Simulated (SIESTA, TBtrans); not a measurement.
## Green-function transport: phenylene between adatoms on two Au(111) faces, 3 x 3 cell

A study of how the conductance of phenylene between adatoms on two Au(111) faces, 3 x 3 cell changes with the level of theory. The current runs along the third cell vector; the first and last atoms are layers of the leads.

Calculated with SIESTA 5.4.2 and TBtrans 5.4.2; PBE, numerical atomic orbitals (DZP), PseudoDojo norm-conserving files converted to PSML; other levels are named step by step, in the first sound run; inputs show where later runs differ.

## 1. The starting structure

The cell holds 84 atoms: 74 Au, 6 C and 4 H. Cell: a = 8.846 Å, b = 8.846 Å, c = 28.096 Å, α = 90.0°, β = 90.0°, γ = 60.0°. Regions: left electrode layer, 27 atoms (27 Au); scattering region, 30 atoms (20 Au, 6 C and 4 H); right electrode layer, 27 atoms (27 Au). The structure's axis is c.

As a file:

```xyz
84
Lattice="8.8459 0.0000 0.0000 4.4230 7.6608 0.0000 0.0000 0.0000 28.0961" Properties=species:S:1:pos:R:3 pbc="T T T"
Au    0.0000    0.0000    1.2038
Au    1.4743    2.5536    1.2038
Au    2.9486    5.1072    1.2038
Au    2.9486    0.0000    1.2038
Au    4.4230    2.5536    1.2038
Au    5.8973    5.1072    1.2038
Au    5.8973    0.0000    1.2038
Au    7.3716    2.5536    1.2038
Au    8.8459    5.1072    1.2038
Au    1.4743    0.8512    3.6113
Au    2.9486    3.4048    3.6113
Au    4.4230    5.9584    3.6113
Au    4.4230    0.8512    3.6113
Au    5.8973    3.4048    3.6113
Au    7.3716    5.9584    3.6113
Au    7.3716    0.8512    3.6113
Au    8.8459    3.4048    3.6113
Au   10.3202    5.9584    3.6113
Au    2.9486    1.7024    6.0189
Au    4.4230    4.2560    6.0189
Au    5.8973    6.8096    6.0189
Au    5.8973    1.7024    6.0189
Au    7.3716    4.2560    6.0189
Au    8.8459    6.8096    6.0189
Au    8.8459    1.7024    6.0189
Au   10.3202    4.2560    6.0189
Au   11.7945    6.8096    6.0189
Au    4.4230    2.5536    8.1857
C     4.4230    2.5536   10.2457
H     6.2841    3.6281   10.3997
H     2.5618    1.4790   10.3997
C     5.4690    3.1576   10.9431
C     3.3769    1.9496   10.9431
C     5.4690    3.1576   12.3379
C     3.3769    1.9496   12.3379
H     6.2841    3.6281   12.8813
H     2.5618    1.4790   12.8813
C     4.4230    2.5536   13.0353
Au    4.4230    2.5536   15.0953
Au    1.4743    0.8512   17.2621
Au    2.9486    3.4048   17.2621
Au    4.4230    5.9584   17.2621
Au    4.4230    0.8512   17.2621
Au    5.8973    3.4048   17.2621
Au    7.3716    5.9584   17.2621
Au    7.3716    0.8512   17.2621
Au    8.8459    3.4048   17.2621
Au   10.3202    5.9584   17.2621
Au    2.9486    1.7024   19.6697
Au    4.4230    4.2560   19.6697
Au    5.8973    6.8096   19.6697
Au    5.8973    1.7024   19.6697
Au    7.3716    4.2560   19.6697
Au    8.8459    6.8096   19.6697
Au    8.8459    1.7024   19.6697
Au   10.3202    4.2560   19.6697
Au   11.7945    6.8096   19.6697
Au    0.0000    0.0000   22.0772
Au    1.4743    2.5536   22.0772
Au    2.9486    5.1072   22.0772
Au    2.9486    0.0000   22.0772
Au    4.4230    2.5536   22.0772
Au    5.8973    5.1072   22.0772
Au    5.8973    0.0000   22.0772
Au    7.3716    2.5536   22.0772
Au    8.8459    5.1072   22.0772
Au    1.4743    0.8512   24.4848
Au    2.9486    3.4048   24.4848
Au    4.4230    5.9584   24.4848
Au    4.4230    0.8512   24.4848
Au    5.8973    3.4048   24.4848
Au    7.3716    5.9584   24.4848
Au    7.3716    0.8512   24.4848
Au    8.8459    3.4048   24.4848
Au   10.3202    5.9584   24.4848
Au    2.9486    1.7024   26.8923
Au    4.4230    4.2560   26.8923
Au    5.8973    6.8096   26.8923
Au    5.8973    1.7024   26.8923
Au    7.3716    4.2560   26.8923
Au    8.8459    6.8096   26.8923
Au    8.8459    1.7024   26.8923
Au   10.3202    4.2560   26.8923
Au   11.7945    6.8096   26.8923
```

## 2. The electrode

First the electrode alone: a periodic run of one principal layer, saved for the self-energies. Its Fermi level is the reference for all that follows.

ELEC.fdf

```
SystemLabel ELEC
NumberOfAtoms 27
NumberOfSpecies 3
%block ChemicalSpeciesLabel
  1 79 Au
  2 6 C
  3 1 H
%endblock ChemicalSpeciesLabel
LatticeConstant 1.0 Ang
%block LatticeVectors
  8.845906 0.000000 0.000000
  4.422953 7.660779 0.000000
  0.000000 0.000000 7.222652
%endblock LatticeVectors
AtomicCoordinatesFormat Ang
%block AtomicCoordinatesAndAtomicSpecies
  0.000000 0.000000 1.203775 1
  1.474318 2.553593 1.203775 1
  2.948635 5.107186 1.203775 1
  2.948635 0.000000 1.203775 1
  4.422953 2.553593 1.203775 1
  5.897271 5.107186 1.203775 1
  5.897271 0.000000 1.203775 1
  7.371588 2.553593 1.203775 1
  8.845906 5.107186 1.203775 1
  1.474318 0.851198 3.611326 1
  2.948635 3.404791 3.611326 1
  4.422953 5.958384 3.611326 1
  4.422953 0.851198 3.611326 1
  5.897271 3.404791 3.611326 1
  7.371588 5.958384 3.611326 1
  7.371588 0.851198 3.611326 1
  8.845906 3.404791 3.611326 1
  10.320223 5.958384 3.611326 1
  2.948635 1.702395 6.018877 1
  4.422953 4.255988 6.018877 1
  5.897271 6.809581 6.018877 1
  5.897271 1.702395 6.018877 1
  7.371588 4.255988 6.018877 1
  8.845906 6.809581 6.018877 1
  8.845906 1.702395 6.018877 1
  10.320223 4.255988 6.018877 1
  11.794541 6.809581 6.018877 1
%endblock AtomicCoordinatesAndAtomicSpecies
XC.Functional GGA
XC.Authors PBE
PAO.BasisSize DZP
PAO.EnergyShift 0.01 Ry
PAO.SplitNorm 0.15
Mesh.Cutoff 300 Ry
ElectronicTemperature 300 K
Spin non-polarized
MaxSCFIterations 200
SCF.MustConverge true
SCF.DM.Tolerance 0.0001
SCF.H.Tolerance 0.001 eV
SCF.Mixer.Method Pulay
SCF.Mixer.Weight 0.05
SCF.Mixer.History 10
WriteMullikenPop 1
%block kgrid.MonkhorstPack
  4 0 0 0.0
  0 4 0 0.0
  0 0 14 0.0
%endblock kgrid.MonkhorstPack
Diag.ParallelOverK true
TS.HS.Save true
TS.DE.Save true
```

On the command line:

```console
$ OMP_NUM_THREADS=1 mpirun -n 4 siesta ELEC.fdf > dzp.lead.out
```

The program printed:

```text
[set-up: chosen lines alone; mixer, timer, moment and ruler lines and repeats of a warning are left out throughout]
                           *  WELCOME TO SIESTA  *
reinit: Reading from file ELEC.fdf
reinit: System Label: ELEC
Semicore shell(s) with  8 electrons included in the valence for Au
%block PAO.Basis                 # Define Basis set
# WARNING: This information might be incomplete!
Au                    5                    # Species label, number of l-shells
 n=5   0   1                         # n, l, Nzeta
   2.437
   1.000
 n=6   0   2                         # n, l, Nzeta
   6.130      4.444
   1.000      1.000
 n=5   1   1                         # n, l, Nzeta
   2.867
   1.000
 n=6   1   1                         # n, l, Nzeta
   6.130
   1.000
 n=5   2   2                         # n, l, Nzeta
   4.668      3.122
   1.000      1.000
C                     2                    # Species label, number of l-shells
 n=2   0   2                         # n, l, Nzeta
   4.484      3.048
   1.000      1.000
 n=2   1   2 P   1                   # n, l, Nzeta, Polarization, NzetaPol
   5.436      3.692
   1.000      1.000
H                     1                    # Species label, number of l-shells
 n=1   0   2 P   1                   # n, l, Nzeta, Polarization, NzetaPol
   5.233      3.529
   1.000      1.000
%endblock PAO.Basis
siesta: System type = bulk
initatomlists: Number of atoms, orbitals, and projectors:     27   513   675
redata: Spin configuration                          = none
redata: Mesh Cutoff                                 =   300.0000 Ry
redata: Max. number of SCF Iter                     =      200
Total number of electrons:   513.000000
siesta: k-grid: Number of k-points = 124
Attempting to read DM from file... Failed...
InitMesh: MESH = 80 x 80 x 80 = 512000
InitMesh: Mesh cutoff (required, used) =   300.000   301.395 Ry
[...]
iscf     Eharris(eV)        E_KS(eV)     FreeEng(eV)     dDmax    Ef(eV) dHmax(eV)
   scf:    1  -108627.005085  -108759.407909  -108759.448964  1.796324  0.653290 11.994354
   scf:    2  -108798.777836  -108779.452378  -108779.488144  0.102115  0.378191 10.612743
   scf:    3  -108880.735139  -108849.945371  -108849.964465  0.660068 -1.448376  0.142286
   scf:    4  -108849.634711  -108849.823436  -108849.842462  0.023311 -1.532359  0.323848
   scf:    5  -108850.010333  -108849.955960  -108849.975327  0.023031 -1.576852  0.017772
   scf:    6  -108849.952146  -108849.954260  -108849.973635  0.001947 -1.564589  0.047842
   scf:    7  -108849.957882  -108849.956253  -108849.975537  0.001714 -1.565677  0.022636
   scf:    8  -108849.956871  -108849.956821  -108849.976017  0.002045 -1.568206  0.010495
mix: Pulay -- inversion failed, > SVD [rank/size] 3 / 7
   scf:    9  -108849.956893  -108849.956868  -108849.976076  0.000442 -1.566187  0.001778
   scf:   10  -108849.956864  -108849.956866  -108849.976079  0.000090 -1.566223  0.000473
SCF Convergence by DM+H criterion
max |DM_out - DM_in|         :     0.0000899296
max |H_out - H_in|      (eV) :     0.0004730189
SCF cycle converged after 10 iterations
[...]
siesta: E_KS(eV) =          -108849.9569
[...]
Max    0.017453    constrained
[...]
siesta: Final energy (eV):
siesta:  Band Struct. =  -16898.982549
siesta:       Kinetic =   31191.780470
siesta:       Hartree =   19979.681488
siesta:         Edftu =       0.000000
siesta:       Eso     =       0.000000
siesta:    Ext. field =       0.000000
siesta:         Exch. =  -18010.371969
siesta:         Corr. =   -1113.691169
siesta:     Bulk bias =       0.000000
siesta:   Exch.-corr. =  -19124.063138
siesta:  Ion-electron =  -74327.798215
siesta:       Ion-ion =  -66569.557471
siesta:       Ekinion =       0.000000
siesta: D3 dispersion =       0.000000
siesta:         Total = -108849.956866
siesta:         Fermi =      -1.566223
[...]
WARNING: BASIS_ENTHALPY and BASIS_HARRIS_ENTHALPY files are deprecated. They will be removed in future releases.
[...]
Mulliken Atomic Populations:
Atom #   charge [q] valence [e]  Species
     1    -0.000243   19.000243  Au
     2     0.000006   18.999994  Au
     3     0.000006   18.999994  Au
     4     0.000006   18.999994  Au
     5     0.000020   18.999980  Au
     6     0.000006   18.999994  Au
     7     0.000006   18.999994  Au
     8     0.000006   18.999994  Au
     9    -0.000070   19.000070  Au
    10     0.000094   18.999906  Au
    11     0.000011   18.999989  Au
    12     0.000094   18.999906  Au
    13     0.000011   18.999989  Au
    14     0.000011   18.999989  Au
    15     0.000065   18.999935  Au
    16     0.000094   18.999906  Au
    17     0.000065   18.999935  Au
    18     0.000065   18.999935  Au
    19    -0.000007   19.000007  Au
    20    -0.000007   19.000007  Au
    21    -0.000100   19.000100  Au
    22    -0.000007   19.000007  Au
    23     0.000023   18.999977  Au
    24     0.000023   18.999977  Au
    25    -0.000100   19.000100  Au
    26     0.000022   18.999978  Au
    27    -0.000100   19.000100  Au
--------------------
 Total     0.000000
[...]
Job completed
Job completed
```

It took 2.9 min on 4 MPI ranks of Arm Neoverse V1, shared host; peak memory 1 GiB.

This step gave:

| Property | Result |
| --- | --- |
| free energy | -108849.9761 eV |
| Fermi energy | -1.566 eV |
| orbitals | 513 |
| largest coupling past the next principal layer | 0 eV |

SIESTA lists orbital radii in bohr. The longest on the lead's atoms, 6.13 bohr, is 3.24 Å, so two such orbitals overlap up to 6.49 Å; the nearest atoms of layers two apart are 9.78 Å apart. The projectors of the pseudopotentials let the Hamiltonian reach a little farther than the overlap.

The open system couples each principal layer to its neighbours alone. The stored Hamiltonian has no element past the next layer.

## 3. Self-consistent junction, 0 V, case PBE, DZP

This step: PBE, numerical atomic orbitals (DZP), PseudoDojo norm-conserving files converted to PSML; periodic run of the junction (SIESTA 5.4.2).

The junction runs as a periodic cell, and its Hamiltonian is saved for the transmission.

DEV.fdf

```
SystemLabel DEV
NumberOfAtoms 84
NumberOfSpecies 3
%block ChemicalSpeciesLabel
  1 79 Au
  2 6 C
  3 1 H
%endblock ChemicalSpeciesLabel
LatticeConstant 1.0 Ang
%block LatticeVectors
  8.845906 0.000000 0.000000
  4.422953 7.660779 0.000000
  0.000000 0.000000 28.096097
%endblock LatticeVectors
AtomicCoordinatesFormat Ang
%block AtomicCoordinatesAndAtomicSpecies
  0.000000 0.000000 1.203775 1
  1.474318 2.553593 1.203775 1
  2.948635 5.107186 1.203775 1
  2.948635 0.000000 1.203775 1
  4.422953 2.553593 1.203775 1
  5.897271 5.107186 1.203775 1
  5.897271 0.000000 1.203775 1
  7.371588 2.553593 1.203775 1
  8.845906 5.107186 1.203775 1
  1.474318 0.851198 3.611326 1
  2.948635 3.404791 3.611326 1
  4.422953 5.958384 3.611326 1
  4.422953 0.851198 3.611326 1
  5.897271 3.404791 3.611326 1
  7.371588 5.958384 3.611326 1
  7.371588 0.851198 3.611326 1
  8.845906 3.404791 3.611326 1
  10.320223 5.958384 3.611326 1
  2.948635 1.702395 6.018877 1
  4.422953 4.255988 6.018877 1
  5.897271 6.809581 6.018877 1
  5.897271 1.702395 6.018877 1
  7.371588 4.255988 6.018877 1
  8.845906 6.809581 6.018877 1
  8.845906 1.702395 6.018877 1
  10.320223 4.255988 6.018877 1
  11.794541 6.809581 6.018877 1
  4.422953 2.553593 8.185672 1
  4.422953 2.553593 10.245672 2
  6.284065 3.628138 10.399720 3
  2.561841 1.479048 10.399720 3
  5.469042 3.157571 10.943085 2
  3.376864 1.949616 10.943085 2
  5.469042 3.157570 12.337911 2
  3.376864 1.949616 12.337911 2
  6.284065 3.628138 12.881276 3
  2.561841 1.479048 12.881276 3
  4.422953 2.553593 13.035324 2
  4.422953 2.553593 15.095324 1
  1.474318 0.851198 17.262120 1
  2.948635 3.404791 17.262120 1
  4.422953 5.958384 17.262120 1
  4.422953 0.851198 17.262120 1
  5.897271 3.404791 17.262120 1
  7.371588 5.958384 17.262120 1
  7.371588 0.851198 17.262120 1
  8.845906 3.404791 17.262120 1
  10.320223 5.958384 17.262120 1
  2.948635 1.702395 19.669670 1
  4.422953 4.255988 19.669670 1
  5.897271 6.809581 19.669670 1
  5.897271 1.702395 19.669670 1
  7.371588 4.255988 19.669670 1
  8.845906 6.809581 19.669670 1
  8.845906 1.702395 19.669670 1
  10.320223 4.255988 19.669670 1
  11.794541 6.809581 19.669670 1
  0.000000 0.000000 22.077221 1
  1.474318 2.553593 22.077221 1
  2.948635 5.107186 22.077221 1
  2.948635 0.000000 22.077221 1
  4.422953 2.553593 22.077221 1
  5.897271 5.107186 22.077221 1
  5.897271 0.000000 22.077221 1
  7.371588 2.553593 22.077221 1
  8.845906 5.107186 22.077221 1
  1.474318 0.851198 24.484771 1
  2.948635 3.404791 24.484771 1
  4.422953 5.958384 24.484771 1
  4.422953 0.851198 24.484771 1
  5.897271 3.404791 24.484771 1
  7.371588 5.958384 24.484771 1
  7.371588 0.851198 24.484771 1
  8.845906 3.404791 24.484771 1
  10.320223 5.958384 24.484771 1
  2.948635 1.702395 26.892322 1
  4.422953 4.255988 26.892322 1
  5.897271 6.809581 26.892322 1
  5.897271 1.702395 26.892322 1
  7.371588 4.255988 26.892322 1
  8.845906 6.809581 26.892322 1
  8.845906 1.702395 26.892322 1
  10.320223 4.255988 26.892322 1
  11.794541 6.809581 26.892322 1
%endblock AtomicCoordinatesAndAtomicSpecies
XC.Functional GGA
XC.Authors PBE
PAO.BasisSize DZP
PAO.EnergyShift 0.01 Ry
PAO.SplitNorm 0.15
Mesh.Cutoff 300 Ry
ElectronicTemperature 300 K
Spin non-polarized
MaxSCFIterations 200
SCF.MustConverge true
SCF.DM.Tolerance 0.0001
SCF.H.Tolerance 0.001 eV
SCF.Mixer.Method Pulay
SCF.Mixer.Weight 0.05
SCF.Mixer.History 10
WriteMullikenPop 1
%block kgrid.MonkhorstPack
  4 0 0 0.0
  0 4 0 0.0
  0 0 2 0.0
%endblock kgrid.MonkhorstPack
%block TS.Elecs
  Left
  Right
%endblock TS.Elecs
%block TS.Elec.Left
  HS ELEC.TSHS
  chemical-potential Left
  semi-inf-direction -A3
  electrode-position 1
  bulk false
  Eta 0.0001 eV
  Out-of-core true
  tbt.Out-of-core false
%endblock TS.Elec.Left
%block TS.Elec.Right
  HS ELEC.TSHS
  chemical-potential Right
  semi-inf-direction +A3
  electrode-position end -1
  bulk false
  Eta 0.0001 eV
  Out-of-core true
  tbt.Out-of-core false
%endblock TS.Elec.Right
%block TS.ChemPots
  Left
  Right
%endblock TS.ChemPots
%block TS.ChemPot.Left
  mu V/2
  contour.eq
    begin
      C-Left
      T-Left
    end
%endblock TS.ChemPot.Left
%block TS.Contour.C-Left
  part circle
  from -130.0 eV + V/2 to -10 kT + V/2
  points 40
  method g-legendre
%endblock TS.Contour.C-Left
%block TS.Contour.T-Left
  part tail
  from prev to inf
  points 10
  method g-fermi
%endblock TS.Contour.T-Left
%block TS.ChemPot.Right
  mu -V/2
  contour.eq
    begin
      C-Right
      T-Right
    end
%endblock TS.ChemPot.Right
%block TS.Contour.C-Right
  part circle
  from -130.0 eV - V/2 to -10 kT - V/2
  points 40
  method g-legendre
%endblock TS.Contour.C-Right
%block TS.Contour.T-Right
  part tail
  from prev to inf
  points 10
  method g-fermi
%endblock TS.Contour.T-Right
TS.Elecs.Neglect.Principal true
TS.Contours.Eq.Pole 2.5 eV
%block TS.Contours.nEq
  neq
%endblock TS.Contours.nEq
%block TS.Contour.nEq.neq
  part line
  from -|V|/2 - 5 kT to |V|/2 + 5 kT
  delta 0.02 eV
  method mid-rule
%endblock TS.Contour.nEq.neq
SaveElectrostaticPotential true
DM.UseSaveDM true
SolutionMethod diagon
TS.HS.Save true
```

On the command line:

```console
$ OMP_NUM_THREADS=1 mpirun -n 4 siesta DEV.fdf > dzp.scf0.out
```

The program printed:

```text
[set-up: chosen lines alone; mixer, timer, moment and ruler lines and repeats of a warning are left out throughout]
                           *  WELCOME TO SIESTA  *
reinit: Reading from file DEV.fdf
reinit: System Label: DEV
Semicore shell(s) with  8 electrons included in the valence for Au
# WARNING: This information might be incomplete!
siesta: System type = bulk
initatomlists: Number of atoms, orbitals, and projectors:     84  1504  1918
redata: Spin configuration                          = none
redata: Mesh Cutoff                                 =   300.0000 Ry
redata: Max. number of SCF Iter                     =      200
Total number of electrons:  1434.000000
siesta: k-grid: Number of k-points = 23
Attempting to read DM from file... Failed...
InitMesh: MESH = 80 x 80 x 300 = 1920000
InitMesh: Mesh cutoff (required, used) =   300.000   301.395 Ry
[...]
iscf     Eharris(eV)        E_KS(eV)     FreeEng(eV)     dDmax    Ef(eV) dHmax(eV)
   scf:    1  -297241.186146  -298617.803626  -298617.862379  1.937269  0.228638 80.552866
   scf:    2  -295156.390816  -298077.432794  -298077.530707  0.729260 -0.519685 98.362790
   scf:    3  -298268.000682  -299023.691323  -299023.792393  0.780042 -0.573050 45.165673
   scf:    4  -299325.986625  -299272.718012  -299272.825766  0.454388 -1.640700 16.136660
   scf:    5  -299322.039136  -299305.070917  -299305.185333  0.152812 -1.753093  8.943328
   scf:    6  -299062.879196  -299253.787259  -299253.865508  0.291825 -2.429308 41.689045
   scf:    7  -299354.847010  -299358.633252  -299358.685433  0.179506 -2.448408  2.822629
   scf:    8  -299356.924714  -299358.307997  -299358.350789  0.056255 -2.449758  6.341303
   scf:    9  -299360.644156  -299359.800604  -299359.848286  0.037079 -2.510751  2.562743
   scf:   10  -299360.717101  -299360.439625  -299360.488589  0.029840 -2.569506  0.804385
   scf:   11  -299360.410964  -299360.446831  -299360.494037  0.014607 -2.547771  1.154796
   scf:   12  -299360.539925  -299360.515371  -299360.563900  0.011792 -2.559058  0.499260
   scf:   13  -299360.536701  -299360.527593  -299360.576223  0.004791 -2.566742  0.265526
   scf:   14  -299360.533284  -299360.532699  -299360.581491  0.005561 -2.575645  0.081524
   scf:   15  -299360.525979  -299360.530602  -299360.580134  0.002464 -2.581122  0.259528
   scf:   16  -299360.537902  -299360.535134  -299360.584675  0.001678 -2.584619  0.121633
   scf:   17  -299360.534669  -299360.534983  -299360.584616  0.000993 -2.583967  0.124430
   scf:   18  -299360.536512  -299360.536437  -299360.586246  0.001862 -2.587844  0.046073
   scf:   19  -299360.536380  -299360.536452  -299360.586366  0.000494 -2.588821  0.008409
   scf:   20  -299360.536458  -299360.536457  -299360.586400  0.000224 -2.589803  0.005129
   scf:   21  -299360.536407  -299360.536434  -299360.586415  0.000142 -2.590163  0.005420
   scf:   22  -299360.536446  -299360.536441  -299360.586418  0.000060 -2.590297  0.004506
   scf:   23  -299360.536427  -299360.536434  -299360.586421  0.000065 -2.590488  0.003714
   scf:   24  -299360.536447  -299360.536441  -299360.586422  0.000112 -2.590824  0.001783
   scf:   25  -299360.536412  -299360.536427  -299360.586424  0.000042 -2.591097  0.000970
SCF Convergence by DM+H criterion
max |DM_out - DM_in|         :     0.0000420483
max |H_out - H_in|      (eV) :     0.0009700727
SCF cycle converged after 25 iterations
[...]
siesta: E_KS(eV) =          -299360.5364
[...]
Max    1.632024    constrained
[...]
[... cut ...]
[...]
siesta: Final energy (eV):
siesta:  Band Struct. =  -47839.471514
siesta:       Kinetic =   86232.806124
siesta:       Hartree =  535397.368500
siesta:         Edftu =       0.000000
siesta:       Eso     =       0.000000
siesta:    Ext. field =       0.000000
siesta:         Exch. =  -49714.383990
siesta:         Corr. =   -3077.104478
siesta:     Bulk bias =       0.000000
siesta:   Exch.-corr. =  -52791.488468
siesta:  Ion-electron =-1166842.237633
siesta:       Ion-ion =  298643.015050
siesta:       Ekinion =       0.000000
siesta: D3 dispersion =       0.000000
siesta:         Total = -299360.536427
siesta:         Fermi =      -2.591097
[...]
WARNING: BASIS_ENTHALPY and BASIS_HARRIS_ENTHALPY files are deprecated. They will be removed in future releases.
[...]
dhscf: Vacuum level (max, mean) =    2.462894    2.137561 eV
[...]
Job completed
Job completed
```

Wall time 35 min (4 MPI ranks); peak memory 1.6 GiB.

Numbers from this step:

- free energy: -299360.5864 eV
- Fermi energy: -2.591 eV
- orbitals: 1504

This run is periodic; the leads' self-energies come in only at the next step. The largest force on an atom between the electrode layers is 1.6 eV/Å, so this geometry lies well off its minimum at this level.

[end of part 1 of 2]

[Logs are printed without paths, hosts, clocks, repeated set-up lines and the standing remarks that a program may print on its own settings, such as how far it seeks lower states.]

[Hosts, paths, dates, database ids (printed as entryN), source tags and the programs' standing remarks are cut or masked in the printed files.]

[The hand estimate by Mott's formula is printed only where it lies within 25 % of the full integral.]
